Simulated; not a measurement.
# AlN/LiF: band offsets and transmission through a thin layer, part 4 of 5

Aim: the band alignment of AlN/LiF and what a thin layer of the second crystal passes. The lead is AlN rock salt(001) and the layer set into it LiF rock salt(001), on a common net of side 2.878 Å (+0.0 % and +0.0 % against typed lattice constants near PBE's). Layer spacings come from each crystal relaxed along the normal on that net, and the joins take the mean spacing. The first steps treat the bulk crystals alone. r2SCAN has lattice constants of its own, so the true strain differs.

r2SCAN DFT, plane waves, PAW files (the session's first sound run).

So far. Step 9 (T(E) of the stack, stack AlN 9 / LiF 8, barrier …): At the listed wavevectors the lead's channels close after +0.04 eV and open again at +5.43 eV (grid energies). At +5.63 eV, 0.2 eV over the upper of these grid energies, the mean transmission is 0.17, and at -0.16 eV it is 3.3e-13. In the worse lead the potential repeats within 0.1 meV, which the program lets pass. Step 11 (Band offsets): The valence offset is -6.37 eV.

The structure was built from a prototype and need not be the compound's stable phase.

## Step 13: Relaxing the interfaces

This step: r2SCAN DFT, plane waves, PAW files.

The stack is relaxed at a fixed cell, since the spacings at the joins were only estimated. The total length stays as laid. The atoms in the middle of the lead are held.

Contents of input.yaml:

```yaml
crystal:
  lattice:
    - [2.878, 0.0, 0.0]
    - [0.0, 2.878, 0.0]
    - [1.439, 1.439, 33.8155139917]
  atoms:
    - { symbol: "N", position: [0.0, 0.0, 0.0] }
    - { symbol: Al, position: [0.5, 0.5, 0.0] }
    - { symbol: "N", position: [0.4703303006, 0.4703303006, 0.0593393987] }
    - { symbol: Al, position: [-0.0296696994, -0.0296696994, 0.0593393987] }
    - { symbol: "N", position: [-0.0593393987, -0.0593393987, 0.1186787975] }
    - { symbol: Al, position: [0.4406606013, 0.4406606013, 0.1186787975] }
    - { symbol: "N", position: [0.4109909019, 0.4109909019, 0.1780181962] }
    - { symbol: Al, position: [-0.0890090981, -0.0890090981, 0.1780181962] }
    - { symbol: "N", position: [-0.1186787975, -0.1186787975, 0.2373575949] }
    - { symbol: Al, position: [0.3813212025, 0.3813212025, 0.2373575949] }
    - { symbol: "N", position: [0.3516515032, 0.3516515032, 0.2966969937] }
    - { symbol: Al, position: [-0.1483484968, -0.1483484968, 0.2966969937] }
    - { symbol: "N", position: [-0.1780181962, -0.1780181962, 0.3560363924] }
    - { symbol: Al, position: [0.3219818038, 0.3219818038, 0.3560363924] }
    - { symbol: "N", position: [0.2923121044, 0.2923121044, 0.4153757911] }
    - { symbol: Al, position: [-0.2076878956, -0.2076878956, 0.4153757911] }
    - { symbol: "N", position: [-0.2373575949, -0.2373575949, 0.4747151899] }
    - { symbol: Al, position: [0.2626424051, 0.2626424051, 0.4747151899] }
    - { symbol: F, position: [0.2332467613, 0.2332467613, 0.5335064774] }
    - { symbol: Li, position: [-0.2667532387, -0.2667532387, 0.5335064774] }
    - { symbol: F, position: [-0.2958748269, -0.2958748269, 0.5917496539] }
    - { symbol: Li, position: [0.2041251731, 0.2041251731, 0.5917496539] }
    - { symbol: F, position: [0.1750035849, 0.1750035849, 0.6499928303] }
    - { symbol: Li, position: [-0.3249964151, -0.3249964151, 0.6499928303] }
    - { symbol: F, position: [-0.3541180034, -0.3541180034, 0.7082360067] }
    - { symbol: Li, position: [0.1458819966, 0.1458819966, 0.7082360067] }
    - { symbol: F, position: [0.1167604084, 0.1167604084, 0.7664791831] }
    - { symbol: Li, position: [-0.3832395916, -0.3832395916, 0.7664791831] }
    - { symbol: F, position: [-0.4123611798, -0.4123611798, 0.8247223596] }
    - { symbol: Li, position: [0.0876388202, 0.0876388202, 0.8247223596] }
    - { symbol: F, position: [0.058517232, 0.058517232, 0.882965536] }
    - { symbol: Li, position: [-0.441482768, -0.441482768, 0.882965536] }
    - { symbol: F, position: [-0.4706043562, -0.4706043562, 0.9412087124] }
    - { symbol: Li, position: [0.0293956438, 0.0293956438, 0.9412087124] }
kpoints:
  mp_grid: { grid: [8, 8, 1] }
scf:
  occupations: { method: fixed }
  max_iter: 120
hamiltonian:
  xc: r2scan
relax:
  f_tol: 0.03
  max_steps: 40
  constraints: [{ sites: [2, 3, 4, 5, 6, 7, 8, 9, 10, 11, 12, 13, 14, 15] }]
output:
  forces: true
```

The run is started by

```
$ dft run input.yaml --threads 4 --pin off --max-ram 10240MiB --backend cpu --events-out ev --progress --plain --runs-dir out
```

Numbers of over 12 decimals in the logs are rounded to 6 here.

The log of the run:

```text
[...]
Crystal: 34 atoms, lattice volume = 280.090 Å³
Basis set: ecut = 500 eV, 7191 PW (Γ), exchange–correlation on 96×96×1000 points (64 copies of the dense FFT grid, shifted against one another)
Bands: 110, of which v1, the nominal top of the filled ones, is band 76 counted from 1 (75 counted from 0)
Symmetry: 4 space group operations
k-points: 21 of 64
[...]
SCF iter   1: F=—  HF=-16497.631668 eV  |F-HF|=—  |Δ(HF+E_count)|=         —  Δρ=7.44e-3  dr2=3.85e-1  dr2_τ=1.71e0  ethr=1.77e-3  ⟨swp⟩=5.1  Hψ=8221  notcnv=0  defer=646
[...]
SCF iter   7: F=-16499.036477 eV  HF=-16499.036476 eV  |F-HF|=3.97e-7  |Δ(HF+E_count)|=   9.28e-6  Δρ=2.36e-5  dr2=1.05e-6  dr2_τ=1.55e-7  ethr=1.48e-8  ⟨swp⟩=4.0  Hψ=6255  notcnv=0
SCF 1 converged in 7 iterations: F = -16499.036477 eV  dr2 = 1.05e-6
[...]
relax step   1: F+E_penalty+E_count = -16499.03647674 eV  Δ(F+E_penalty+E_count) = +0.000e0 eV  max|allowed force component| = 1.101e0 eV/Å  Δτ_max = 0.0000 Å  (7 SCF iters, dr2 threshold 2.25e-5 eV, accepted)
[...]
SCF iter   4: F=-16499.079027 eV  HF=-16499.079036 eV  |F-HF|=9.57e-6  |Δ(HF+E_count)|=   1.64e-5  Δρ=8.95e-5  dr2=2.32e-5  dr2_τ=1.36e-6  ethr=4.99e-8  ⟨swp⟩=2.1  Hψ=6699  notcnv=0
SCF 2 converged in 4 iterations: F = -16499.079027 eV  dr2 = 2.32e-5
relax step   2: F+E_penalty+E_count = -16499.07902651 eV  Δ(F+E_penalty+E_count) = -4.255e-2 eV  max|allowed force component| = 5.834e-1 eV/Å  Δτ_max = 0.0140 Å  (4 SCF iters, dr2 threshold 7.58e-5 eV, accepted)
SCF iter   1: F=—  HF=-16499.102379 eV  |F-HF|=—  |Δ(HF+E_count)|=         —  Δρ=3.04e-3  dr2=1.27e-2  dr2_τ=2.67e-1  ethr=3.83e-4  ⟨swp⟩=4.8  Hψ=4168  notcnv=0  defer=316
[...]
SCF iter   5: F=-16499.109891 eV  HF=-16499.109892 eV  |F-HF|=8.30e-7  |Δ(HF+E_count)|=   2.07e-6  Δρ=5.42e-5  dr2=5.47e-6  dr2_τ=5.40e-7  ethr=1.40e-8  ⟨swp⟩=4.0  Hψ=5977  notcnv=0
SCF 3 converged in 5 iterations: F = -16499.109891 eV  dr2 = 5.47e-6
relax step   3: F+E_penalty+E_count = -16499.10989111 eV  Δ(F+E_penalty+E_count) = -3.086e-2 eV  max|allowed force component| = 1.042e-1 eV/Å  Δτ_max = 0.0390 Å  (5 SCF iters, dr2 threshold 2.13e-5 eV, accepted)
[...]
relax step   4: F+E_penalty+E_count = -16499.11319509 eV  Δ(F+E_penalty+E_count) = -3.304e-3 eV  max|allowed force component| = 1.098e-1 eV/Å  Δτ_max = 0.0426 Å  (7 SCF iters, accepted)
[...]
relax step   5: F+E_penalty+E_count = -16499.11478421 eV  Δ(F+E_penalty+E_count) = -1.589e-3 eV  max|allowed force component| = 5.486e-2 eV/Å  Δτ_max = 0.0135 Å  (6 SCF iters, accepted)
SCF iter   1: F=—  HF=-16499.114922 eV  |F-HF|=—  |Δ(HF+E_count)|=         —  Δρ=2.60e-4  dr2=1.58e-4  dr2_τ=1.98e-3  ethr=4.58e-7  ⟨swp⟩=3.4  Hψ=3861  notcnv=0  defer=336
[...]
SCF iter   5: F=-16499.115030 eV  HF=-16499.115030 eV  |F-HF|=2.05e-8  |Δ(HF+E_count)|=   2.69e-8  Δρ=3.79e-6  dr2=3.72e-8  dr2_τ=3.06e-9  ethr=6.58e-11  ⟨swp⟩=4.0  Hψ=6271  notcnv=0
SCF 6 converged in 5 iterations: F = -16499.115030 eV  dr2 = 3.72e-8
relax step   6: F+E_penalty+E_count = -16499.11502959 eV  Δ(F+E_penalty+E_count) = -2.454e-4 eV  max|allowed force component| = 9.948e-4 eV/Å  Δτ_max = 0.0033 Å  (5 SCF iters, accepted)
[...]
SCF iter   2: F=-16499.115030 eV  HF=-16499.115030 eV  |F-HF|=5.63e-9  |Δ(HF+E_count)|=   5.33e-9  Δρ=1.46e-6  dr2=1.19e-8  dr2_τ=3.42e-10  ethr=2.44e-11  ⟨swp⟩=3.0  Hψ=5295  notcnv=0
SCF 7 converged in 2 iterations: F = -16499.115030 eV  dr2 = 1.19e-8
SCF converged after 2 iterations
Free energy (F): -16499.115030 eV
[...]
Internal energy: -16499.115030 eV  (E = F + TS)
E sigma→0 (E₀):  -16499.115030 eV
Fermi energy:    8.407809 eV
[...]
--- Forces (eV/Å), atoms counted from 1 ---
  atom   1  N     -0.00000205    -0.00000205     0.00001442
  atom   2  Al     0.00000054     0.00000054    -0.00009655
  atom   3  N      0.00000754     0.00000754     0.19706733
  atom   4  Al     0.00000491     0.00000491    -0.10686654
  atom   5  N      0.00000508     0.00000508     0.00311655
  atom   6  Al     0.00000020     0.00000020    -0.00439387
  atom   7  N      0.00000218     0.00000218    -0.00012281
  atom   8  Al    -0.00000005    -0.00000005    -0.00023958
  atom   9  N     -0.00000000     0.00000000    -0.00000000
  atom  10  Al    -0.00000000     0.00000000     0.00000000
  atom  11  N     -0.00000218    -0.00000218     0.00012281
  atom  12  Al     0.00000005     0.00000005     0.00023958
  atom  13  N     -0.00000508    -0.00000508    -0.00311655
  atom  14  Al    -0.00000020    -0.00000020     0.00439387
  atom  15  N     -0.00000754    -0.00000754    -0.19706733
  atom  16  Al    -0.00000491    -0.00000491     0.10686654
  atom  17  N      0.00000205     0.00000205    -0.00001442
  atom  18  Al    -0.00000054    -0.00000054     0.00009655
  atom  19  F     -0.00000208    -0.00000208     0.00095340
  atom  20  Li     0.00000154     0.00000154    -0.00012248
  atom  21  F      0.00000055     0.00000055    -0.00040527
  atom  22  Li    -0.00000045    -0.00000045    -0.00030578
  atom  23  F      0.00000089     0.00000089     0.00002990
  atom  24  Li    -0.00000121    -0.00000121     0.00013169
  atom  25  F      0.00000105     0.00000105    -0.00006989
  atom  26  Li    -0.00000158    -0.00000158     0.00009351
  atom  27  F     -0.00000105    -0.00000105     0.00006989
  atom  28  Li     0.00000158     0.00000158    -0.00009351
  atom  29  F     -0.00000089    -0.00000089    -0.00002990
  atom  30  Li     0.00000121     0.00000121    -0.00013169
  atom  31  F     -0.00000055    -0.00000055     0.00040527
  atom  32  Li     0.00000045     0.00000045     0.00030578
  atom  33  F      0.00000208     0.00000208    -0.00095340
  atom  34  Li    -0.00000154    -0.00000154     0.00012248
  max |Σ_I F_I| component: 1.11e-17 eV/Å
--- Relaxed structure (6 steps of the walk, 6 accepted, 0 SCFs on fresh bases) ---
  F+E_penalty+E_count = -16499.11502959 eV   max|allowed force component| = 9.948e-4 eV/Å
  atoms:
    - { symbol: N, position: [0.000167848, 0.000167848, -0.000334614] }
    - { symbol: Al, position: [0.499550, 0.499550, 0.000900819] }
    - { symbol: N, position: [0.470330, 0.470330, 0.059339] }
    - { symbol: Al, position: [-0.029670, -0.029670, 0.059339] }
    - { symbol: N, position: [-0.059339, -0.059339, 0.118679] }
    - { symbol: Al, position: [0.440661, 0.440661, 0.118679] }
    - { symbol: N, position: [0.410991, 0.410991, 0.178018] }
    - { symbol: Al, position: [-0.089009, -0.089009, 0.178018] }
    - { symbol: N, position: [-0.118679, -0.118679, 0.237358] }
    - { symbol: Al, position: [0.381321, 0.381321, 0.237358] }
    - { symbol: N, position: [0.351652, 0.351652, 0.296697] }
    - { symbol: Al, position: [-0.148348, -0.148348, 0.296697] }
    - { symbol: N, position: [-0.178018, -0.178018, 0.356036] }
    - { symbol: Al, position: [0.321982, 0.321982, 0.356036] }
    - { symbol: N, position: [0.292312, 0.292312, 0.415376] }
    - { symbol: Al, position: [-0.207688, -0.207688, 0.415376] }
    - { symbol: N, position: [-0.237525, -0.237525, 0.475050] }
    - { symbol: Al, position: [0.263092, 0.263092, 0.473814] }
    - { symbol: F, position: [0.232163, 0.232163, 0.535669] }
    - { symbol: Li, position: [-0.267364, -0.267364, 0.534726] }
    - { symbol: F, position: [-0.296625, -0.296625, 0.593246] }
    - { symbol: Li, position: [0.203266, 0.203266, 0.593465] }
    - { symbol: F, position: [0.174528, 0.174528, 0.650946] }
    - { symbol: Li, position: [-0.325450, -0.325450, 0.650901] }
    - { symbol: F, position: [-0.354271, -0.354271, 0.708544] }
    - { symbol: Li, position: [0.145724, 0.145724, 0.708554] }
    - { symbol: F, position: [0.116913, 0.116913, 0.766171] }
    - { symbol: Li, position: [-0.383081, -0.383081, 0.766161] }
    - { symbol: F, position: [-0.411886, -0.411886, 0.823769] }
    - { symbol: Li, position: [0.088093, 0.088093, 0.823814] }
    - { symbol: F, position: [0.059267, 0.059267, 0.881470] }
    - { symbol: Li, position: [-0.440624, -0.440624, 0.881250] }
    - { symbol: F, position: [-0.469520, -0.469520, 0.939046] }
    - { symbol: Li, position: [0.030007, 0.030007, 0.939989] }
```

Wall time 88 s (4 threads of Arm Neoverse V2, shared host); peak memory 2 GiB.

The steps of the relaxation:

```tsv
step	energy less that of the first step (eV)	largest force component (eV/Å)
1	0.0000	1.1015
2	-0.0425	0.5834
3	-0.0734	0.1042
4	-0.0767	0.1098
5	-0.0783	0.0549
6	-0.0786	0.0010
```

The atoms that moved most (Å):

```tsv
atom	dx	dy	dz	length
F19	0.000	0.000	0.073	0.073
F33	0.000	0.000	-0.073	0.073
Li32	0.000	0.000	-0.058	0.058
Li22	0.000	0.000	0.058	0.058
F31	0.000	0.000	-0.051	0.051
F21	0.000	0.000	0.051	0.051
Li20	0.000	0.000	0.041	0.041
Li34	0.000	0.000	-0.041	0.041
```

The relaxed structure:

```xyz
34
Lattice="2.8780 0.0000 0.0000 0.0000 2.8780 0.0000 1.4390 1.4390 33.8155" Properties=species:S:1:pos:R:3 pbc="T T T"
N     0.0000    0.0000   -0.0113
Al    1.4390    1.4390    0.0305
N     1.4390    1.4390    2.0066
Al    0.0000    0.0000    2.0066
N     0.0000    0.0000    4.0132
Al    1.4390    1.4390    4.0132
N     1.4390    1.4390    6.0198
Al    0.0000    0.0000    6.0198
N     0.0000    0.0000    8.0264
Al    1.4390    1.4390    8.0264
N     1.4390    1.4390   10.0330
Al    0.0000    0.0000   10.0330
N     0.0000    0.0000   12.0396
Al    1.4390    1.4390   12.0396
N     1.4390    1.4390   14.0461
Al    0.0000    0.0000   14.0461
N     0.0000    0.0000   16.0641
Al    1.4390    1.4390   16.0223
F     1.4390    1.4390   18.1139
Li    0.0000    0.0000   18.0820
F     0.0000    0.0000   20.0609
Li    1.4390    1.4390   20.0683
F     1.4390    1.4390   22.0121
Li    0.0000    0.0000   22.0105
F     0.0000    0.0000   23.9598
Li    1.4390    1.4390   23.9601
F     1.4390    1.4390   25.9085
Li    0.0000    0.0000   25.9081
F     0.0000    0.0000   27.8562
Li    1.4390    1.4390   27.8577
F     1.4390    1.4390   29.8073
Li    0.0000    0.0000   29.7999
F     0.0000    0.0000   31.7543
Li    1.4390    1.4390   31.7862
```

Numbers from this step:

```yaml
free_energy: -16499.1150 eV
fermi_energy: 8.408 eV
```

The largest force component on a free atom ends at 9.9e-4 eV/Å.

## Step 14: T(E) with relaxed joins, stack AlN 9 / LiF 8, barrier thickness 15.77 Å

This step: r2SCAN DFT, plane waves, PAW files; ballistic transmission by layer matching, the first crystal as both leads.

T(E) again on the relaxed positions.

Contents of input.yaml:

```yaml
crystal:
  lattice:
    - [2.878, 0.0, 0.0]
    - [0.0, 2.878, 0.0]
    - [1.439, 1.439, 33.8155139917]
  atoms:
    - { symbol: "N", position: [0.0001678477, 0.0001678477, -0.0003346141] }
    - { symbol: Al, position: [0.4995501897, 0.4995501897, 0.0009008193] }
    - { symbol: "N", position: [0.4703303006, 0.4703303006, 0.0593393987] }
    - { symbol: Al, position: [-0.0296696994, -0.0296696994, 0.0593393987] }
    - { symbol: "N", position: [-0.0593393987, -0.0593393987, 0.1186787975] }
    - { symbol: Al, position: [0.4406606013, 0.4406606013, 0.1186787975] }
    - { symbol: "N", position: [0.4109909019, 0.4109909019, 0.1780181962] }
    - { symbol: Al, position: [-0.0890090981, -0.0890090981, 0.1780181962] }
    - { symbol: "N", position: [-0.1186787975, -0.1186787975, 0.2373575949] }
    - { symbol: Al, position: [0.3813212025, 0.3813212025, 0.2373575949] }
    - { symbol: "N", position: [0.3516515032, 0.3516515032, 0.2966969937] }
    - { symbol: Al, position: [-0.1483484968, -0.1483484968, 0.2966969937] }
    - { symbol: "N", position: [-0.1780181962, -0.1780181962, 0.3560363924] }
    - { symbol: Al, position: [0.3219818038, 0.3219818038, 0.3560363924] }
    - { symbol: "N", position: [0.2923121044, 0.2923121044, 0.4153757911] }
    - { symbol: Al, position: [-0.2076878956, -0.2076878956, 0.4153757911] }
    - { symbol: "N", position: [-0.2375254426, -0.2375254426, 0.4750498039] }
    - { symbol: Al, position: [0.2630922154, 0.2630922154, 0.4738143706] }
    - { symbol: F, position: [0.2321628823, 0.2321628823, 0.5356691879] }
    - { symbol: Li, position: [-0.2673642934, -0.2673642934, 0.5347257225] }
    - { symbol: F, position: [-0.296624777, -0.296624777, 0.5932455358] }
    - { symbol: Li, position: [0.2032663386, 0.2032663386, 0.5934653901] }
    - { symbol: F, position: [0.1745284283, 0.1745284283, 0.6509458636] }
    - { symbol: Li, position: [-0.3254501619, -0.3254501619, 0.650900822] }
    - { symbol: F, position: [-0.3542708266, -0.3542708266, 0.7085441716] }
    - { symbol: Li, position: [0.1457236002, 0.1457236002, 0.7085537116] }
    - { symbol: F, position: [0.1169132317, 0.1169132317, 0.7661710183] }
    - { symbol: Li, position: [-0.3830811951, -0.3830811951, 0.7661614783] }
    - { symbol: F, position: [-0.4118860232, -0.4118860232, 0.8237693263] }
    - { symbol: Li, position: [0.088092567, 0.088092567, 0.8238143679] }
    - { symbol: F, position: [0.0592671821, 0.0592671821, 0.881469654] }
    - { symbol: Li, position: [-0.4406239335, -0.4406239335, 0.8812497997] }
    - { symbol: F, position: [-0.4695204772, -0.4695204772, 0.9390460019] }
    - { symbol: Li, position: [0.0300066984, 0.0300066984, 0.9399894673] }
kpoints:
  mp_grid: { grid: [8, 8, 1] }
scf:
  occupations: { method: fixed }
  max_iter: 120
hamiltonian:
  xc: r2scan
output:
  eigenvalues: true
  dos: null
  transmission:
    leads: [[8, 10]]
    kpoints: [[0.0, 0.0]]
    e_range: [-1.5, 7.3]
    de: 0.11
  write_potential: true
  write_density: true
  volumetric_format: npy
checkpoint:
  write: relaxed.run
  compress: false
  write_wavefunctions: false
```

The log of the run:

```text
Warning: the atoms were moved onto the symmetric positions of the space group found under crystal.symmetry.tolerance 1.0e-5 (fractional; no operation is sought that the atoms, as they stand in a round, miss by more than twice it, and no atom is moved by as much as it), and the run uses the moved positions. Before a round's move an operation carried an atom to 2.05e-5 Å from where it should land, the largest such dist [...]
[...]
Crystal: 34 atoms, lattice volume = 280.090 Å³
Basis set: ecut = 500 eV, 7191 PW (Γ), exchange–correlation on 96×96×1000 points (64 copies of the dense FFT grid, shifted against one another)
Bands: 110, of which v1, the nominal top of the filled ones, is band 76 counted from 1 (75 counted from 0)
Symmetry: 4 space group operations
k-points: 21 of 64
[...]
SCF iter   1: F=—  HF=-16497.669035 eV  |F-HF|=—  |Δ(HF+E_count)|=         —  Δρ=7.55e-3  dr2=2.56e-1  dr2_τ=1.71e0  ethr=1.77e-3  ⟨swp⟩=4.9  Hψ=8544  notcnv=0  defer=650
[...]
SCF iter   9: F=-16499.115030 eV  HF=-16499.115030 eV  |F-HF|=1.20e-10  |Δ(HF+E_count)|=   3.66e-8  Δρ=2.03e-6  dr2=8.94e-9  dr2_τ=7.92e-10  ethr=6.58e-11  ⟨swp⟩=22.5  Hψ=17239  notcnv=0
SCF 1 converged in 9 iterations: F = -16499.115030 eV  dr2 = 8.94e-9
[...]
transmission: 11 of 46 steps passed
transmission: 19 of 46 steps passed
[...]
transmission: 46 of 46 steps passed
SCF converged after 9 iterations
Free energy (F): -16499.115030 eV
[...]
Internal energy: -16499.115030 eV  (E = F + TS)
E sigma→0 (E₀):  -16499.115030 eV
Fermi energy:    8.407733 eV
[...]
--- Band table (eV; the first three rows and the last of 21) ---
  k-point 0: bands = [... 72 lower, 8.1899, 8.1899, 8.4077, 8.4077, 13.4544, 13.7333, 13.9534, 14.1402, ... 30 higher]
  k-point 1: bands = [... 72 lower, 8.0924, 8.1457, 8.1649, 8.3571, 13.7554, 14.0153, 14.3544, 14.4559, ... 30 higher]
  k-point 2: bands = [... 72 lower, 7.7298, 7.8370, 8.0589, 8.1773, 14.4461, 14.5297, 14.7454, 15.1034, ... 30 higher]
  k-point 20: bands = [... 72 lower, 5.5275, 5.5275, 6.3900, 6.3990, 13.7798, 13.9433, 14.2222, 14.7095, ... 30 higher]
--- Transmission ---
  basis      : 89 plane waves across, 46 finite elements along
  points     : 1, as listed
[...]
channels       : 0.000000e0 a spin
[...]
slowest decay  : 0.3687 /Å at (0.0000, 0.0000)
  junction   : crystal 0 to crystal 0, 8.33 to 40.14 Å
    transmission   : 0.000000e0 a spin
[...]
```

Run time: 31 s. Hardware: 4 threads; peak memory 2 GiB; 2.1 min of CPU time.

This step gave:

```
gap on the k-mesh : 5.047 eV
```

One spin. Transmission, mean over the listed wavevectors against energy, zero at the highest filled level on the SCF mesh:

```tsv
energy (eV)	transmission, mean over the listed wavevectors
-1.5000	1.4e-15
-1.2800	4.3e-15
-0.9500	1.2e-14
-0.7300	1.9e-14
-0.5100	2.6e-14
-0.2900	2.6e-14
0.0400	1.6e-22
0.2600	0
0.4800	0
0.7000	0
1.0300	0
1.2500	0
1.4700	0
1.8000	0
2.0200	0
2.2400	0
2.4600	0
2.7900	0
3.0100	0
3.2300	0
3.4500	0
3.7800	0
4.0000	0
4.2200	0
4.5500	0
4.7700	0
4.9900	0
5.2100	0
5.5400	0.00894
5.7600	0.190
5.9800	0.0489
6.2000	0.768
6.5300	0.336
6.7500	0.998
6.9700	0.536
7.3000	0.442
```

At the listed wavevectors the lead's channels close after +0.04 eV and open again at +5.43 eV (grid energies). At +5.63 eV, 0.2 eV over the upper of these grid energies, the mean transmission is 0.072, and at -0.16 eV it is 1.8e-14. In the worse lead the potential repeats within 0.1 meV, which the program lets pass.

(Continued in part 5 of 5.)

[Logs are printed without paths, hosts, clocks, repeated set-up lines and the standing remarks that a program may print on its own settings, such as how far it seeks lower states.]

[Hosts, paths, dates, database ids (printed as entryN), source tags and the programs' standing remarks are cut or masked in the printed files.]
